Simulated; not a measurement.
# Pb (Fm-3m): ballistic conductance, part 2 of 2

Aim: how many channels does Pb (Fm-3m) offer at the Fermi level, and how does that depend on direction?

unnamed code; plane-wave DFT, PBE, PAW files; ballistic transport by layer matching (Landauer), zero bias.

So far, lead conductance per cell (G₀): step 3 (current along the normal of (100)) 1.56.

## 6. Figures of merit

This step: plane-wave DFT, PBE, PAW files; ballistic transport by layer matching (Landauer), zero bias; Drude sums at 300 K from the states by energy.

Numbers from this step:

```yaml
neutral_level: -0.007947 eV from the run's Fermi level
dos_at_the_fermi_level: 0.5041 states/eV a cell
dos_at_the_fermi_level_per_atom: 0.5041 states/eV an atom
plasma_energies: 9.421, 9.421, 9.421 eV
r_m_s_fermi_speed: 1429742 m/s
resistivity_x_relaxation_time_principal_values: 5.51e-22, 5.51e-22, 5.51e-22 Ω m s
resistivity_x_relaxation_time: 5.51e-22 Ω m s
```

Conductivity over relaxation time, 300 K, Cartesian axes of the cell (S/(m s)):

```
1814009999999999934464                      0                      0
                     0 1814009999999999934464                      0
                     0                      0 1814009999999999934464
```

The density of states, thermal kernel of 300 K by energy, zero at the neutral level; read off at these points:

energy (eV), density of states, thermal kernel of 300 K (states/eV a cell) and a bar from the least value:
```
    -1.50      0.416 
    -1.40      0.423 #
    -1.35      0.434 ##
    -1.25      0.455 #####
    -1.20      0.462 ######
    -1.10      0.475 #######
    -1.00      0.484 #########
    -0.95      0.487 #########
    -0.85      0.494 ##########
    -0.75      0.498 ###########
    -0.70      0.500 ###########
    -0.60      0.503 ###########
    -0.55      0.504 ###########
    -0.45      0.505 ###########
    -0.35      0.506 ############
    -0.30      0.506 ############
    -0.20      0.506 ############
    -0.10      0.505 ###########
    -0.05      0.505 ###########
     0.00      0.504 ###########
     0.05      0.503 ###########
     0.10      0.502 ###########
     0.20      0.504 ###########
     0.30      0.523 ##############
     0.35      0.531 ###############
     0.45      0.544 ################
     0.55      0.554 ##################
     0.60      0.559 ##################
     0.70      0.568 ###################
     0.75      0.573 ####################
     0.85      0.582 #####################
     0.95      0.591 ######################
     1.00      0.596 #######################
     1.10      0.606 ########################
     1.20      0.616 ##########################
     1.25      0.621 ##########################
     1.35      0.632 ############################
     1.40      0.638 ############################
     1.50      0.651 ##############################
```

The squared plasma energy, xx = yy = zz by chemical potential, zero at the neutral level:

```
chemical potential (eV)  squared plasma energy, xx = yy = zz (eV²)
                  -1.50                                       56.2
                  -1.40                                       58.3
                  -1.35                                       59.8
                  -1.25                                       62.7
                  -1.20                                       64.1
                  -1.10                                       66.8
                  -1.00                                       69.3
                  -0.95                                       70.6
                  -0.85                                       73.0
                  -0.75                                       75.3
                  -0.70                                       76.4
                  -0.60                                       78.5
                  -0.55                                       79.5
                  -0.45                                       81.4
                  -0.35                                       83.3
                  -0.30                                       84.1
                  -0.20                                       85.8
                  -0.10                                       87.3
                  -0.05                                       88.1
                   0.00                                       88.8
                   0.05                                       89.4
                   0.10                                       90.1
                   0.20                                       91.3
                   0.30                                       92.8
                   0.35                                       93.7
                   0.45                                       95.8
                   0.55                                       98.1
                   0.60                                       99.3
                   0.70                                        102
                   0.75                                        103
                   0.85                                        106
                   0.95                                        108
                   1.00                                        110
                   1.10                                        112
                   1.20                                        115
                   1.25                                        116
                   1.35                                        119
                   1.40                                        120
                   1.50                                        123
```

The last column is rho x lambda for a spherical Fermi surface alone. Sharvin, by row:

```
   run  G per area (S/m²)  0.75 / (G per area) (Ω m²)
hkl100            9.88e14                    7.59e-16
hkl110            8.80e14                    8.52e-16
hkl111            9.19e14                    8.16e-16
```

## 7. Transmission mesh of span 20 Å

This rung of the mesh ladder takes 8×8 points.

This step: plane-wave DFT, PBE, PAW files; ballistic transport by layer matching (Landauer), zero bias.

Input file input.yaml:

```yaml
crystal:
  lattice:
    - [3.5007442523, 0.0, 0.0]
    - [-1.7503721261, 3.0317334546, 0.0]
    - [1.7503721261, -1.0105778182, 2.8583457127]
  atoms:
    - { symbol: Pb, position: [0.0, 0.0, 0.0] }
hamiltonian:
  xc: pbe
scf:
  occupations: { method: methfessel_paxton, width: 0.1 }
kpoints:
  mp_grid: { grid: [14, 14, 14] }
output:
  transmission: { leads: [[0, 0]], kmesh: [8, 8], e_range: [-0.27, 0.27], de: 0.036 }
```

Run with:

```sh
dft run input.yaml --threads 4 --pin off --max-ram 14336MiB --backend cpu --events-out ev --progress --plain --runs-dir out
```

Wall time 2.8 s (4 threads of Arm Neoverse V1, shared host); peak memory 0.32 GiB; 10 s of CPU time.

The run finished with changed settings (output.transmission.kmesh = [8, 8]); it serves as a test.

## 8. Transmission mesh of span 40 Å

This rung of the mesh ladder takes 14×14 points.

input.yaml: that of step 7 with these lines changed.

```diff
@@ -14,2 +14,6 @@
 output:
-  transmission: { leads: [[0, 0]], kmesh: [8, 8], e_range: [-0.27, 0.27], de: 0.036 }
+  transmission:
+    leads: [[0, 0]]
+    kmesh: [14, 14]
+    e_range: [-0.27, 0.27]
+    de: 0.036
```

Wall time 5.9 s (4 threads); peak memory 0.32 GiB.

The run finished with changed settings (output.transmission.kmesh = [14, 14]); it serves as a test.

## 9. Transmission mesh of span 130 Å: output.transmission.kmesh = [46, 46]

This rung of the mesh ladder takes 46×46 points.

input.yaml: that of step 8 with these lines changed.

```diff
@@ -16,3 +16,3 @@
     leads: [[0, 0]]
-    kmesh: [14, 14]
+    kmesh: [46, 46]
     e_range: [-0.27, 0.27]
```

Run time: 45 s. Hardware: 4 threads; peak memory 0.35 GiB; 2.8 min of CPU time.

Numbers from this step:

```
ballistic conductance of the lead          : 9.34e14 S/m²
estimated errors of the lead's conductance : 0, 1.7, 0 % (band edges, k-mesh, distance from neutral)
lead conductance per cell                  : 1.280 G₀
```

Per spin. The open channels, zone mean, lead by energy, zero at the Fermi level:

```
energy (eV)  open channels, zone mean, lead
     -0.270                            1.25
     -0.234                            1.27
     -0.198                            1.26
     -0.162                            1.26
     -0.126                            1.30
     -0.090                            1.29
     -0.054                            1.27
     -0.018                            1.28
      0.018                            1.26
      0.054                            1.29
      0.090                            1.28
      0.126                            1.29
      0.162                            1.29
      0.198                            1.31
      0.234                            1.32
      0.270                            1.32
```

Open channels over k1 and k2. At -0.0180 eV from the Fermi level (the log's summary may quote the solved energy on the other side of it).

Ten even steps from '0' (0.00) to '9' (2.09), each cell a mean:
```
144444444444444200144677754400
444445676576554443239889997932
444469999999987544446755864674
444799999868999986444697887895
446999997444569999875469966996
446999875444445688998445885696
445898544444444445689754557985
446996444444444444445997444644
445899544444444444444799644402
344699854444444444444489964430
044489984444444444444479995441
014459997444444444444458998444
303446998544444444444444899644
432444699744444444444444599844
448854468965444444444444479944
478677544699855444444445899744
489658864579999864444479999944
489978997445799998654799999744
458658667644457899998999997544
448758975974444457799799764444
102679999762024444455455444444
003444444444310124444444444441
```
Columns: k1 (b1) from -0.5 to 0.478; rows upwards: k2 (b2) from -0.5 to 0.478.

K parallel (0, 0); listed up to 1.5 Å⁻¹. The Im kz of the slowest decaying states by energy, zero at the Fermi level:

```
energy (eV)  decay 1 (Å⁻¹)  decay 2 (Å⁻¹)  decay 3 (Å⁻¹)
     -0.270           1.08           1.40           1.49
     -0.234           1.08           1.39           1.49
     -0.198           1.08           1.39           1.49
     -0.162           1.08           1.39           1.48
     -0.126           1.08           1.39           1.48
     -0.090           1.07           1.39           1.48
     -0.054           1.07           1.39           1.48
     -0.018           1.07           1.39           1.47
      0.018           1.07           1.39           1.47
      0.054           1.06           1.39           1.47
      0.090           1.06           1.39           1.47
      0.126           1.06           1.39           1.46
      0.162           1.06           1.39           1.46
      0.198           1.05           1.39           1.46
      0.234           1.05           1.39           1.46
      0.270           1.05           1.39           1.46
```

## 10. Conductance against the mesh

This step: plane-wave DFT, PBE, PAW files; ballistic transport by layer matching (Landauer), zero bias; conductance against the mesh across the current.

The ballistic conductance of the lead by span of the mesh:

```
span of the mesh (Å)  ballistic conductance of the lead (S/m²)
                20.0                                    8.9e14
                40.0                                    9.2e14
                70.0                                    9.2e14
               130.0                                    9.3e14
```

## 11. Outcome

- Sharvin conductance along the normal of (100): 9.9e14 S/m²
- Sharvin conductance along the normal of (110): 8.8e14 S/m²
- Sharvin conductance along the normal of (111): 9.2e14 S/m²
- DOS at the Fermi level per atom: 0.504 states/eV an atom
- r.m.s. Fermi speed: 1.4e6 m/s
- resistivity × relaxation time: 5.5e-22 Ω m s

**Reading.** Pb (Fm-3m) conducts ballistically at 0.88 to 0.99×10¹⁵ S/m², near copper's free-electron value, G0 k_F²/4π = 1.14×10¹⁵ S/m² for k_F = 1.36 Å⁻¹. The mean over these directions is 0.93×10¹⁵ S/m²; for a spherical Fermi surface 3/(4 G/A) would give ρλ = 8.1×10⁻¹⁶ Ω m², and narrow wires want a small ρλ. The best direction conducts 12 % more than the worst; with an error estimate of up to 7.4 % on each value, that isn't resolved. This Fermi surface has several sheets, so the spherical formula is a guide alone. With the measured resistivity, 21.3 µΩ cm at 300 K (CRC Handbook of Chemistry and Physics, 84th ed., 2003, Electrical Resistivity of Pure Metals), ρτ gives a relaxation time of 2.6 fs and a mean free path near 3.7 nm. A ballistic conductance counts channels; it says nothing of how often electrons scatter. Spin-orbit coupling is left out, which matters for Pb.

[Logs are printed without paths, hosts, clocks, repeated set-up lines and the standing remarks that a program may print on its own settings, such as how far it seeks lower states.]

[Hosts, paths, dates, database ids (printed as entryN), source tags and the programs' standing remarks are cut or masked in the printed files.]
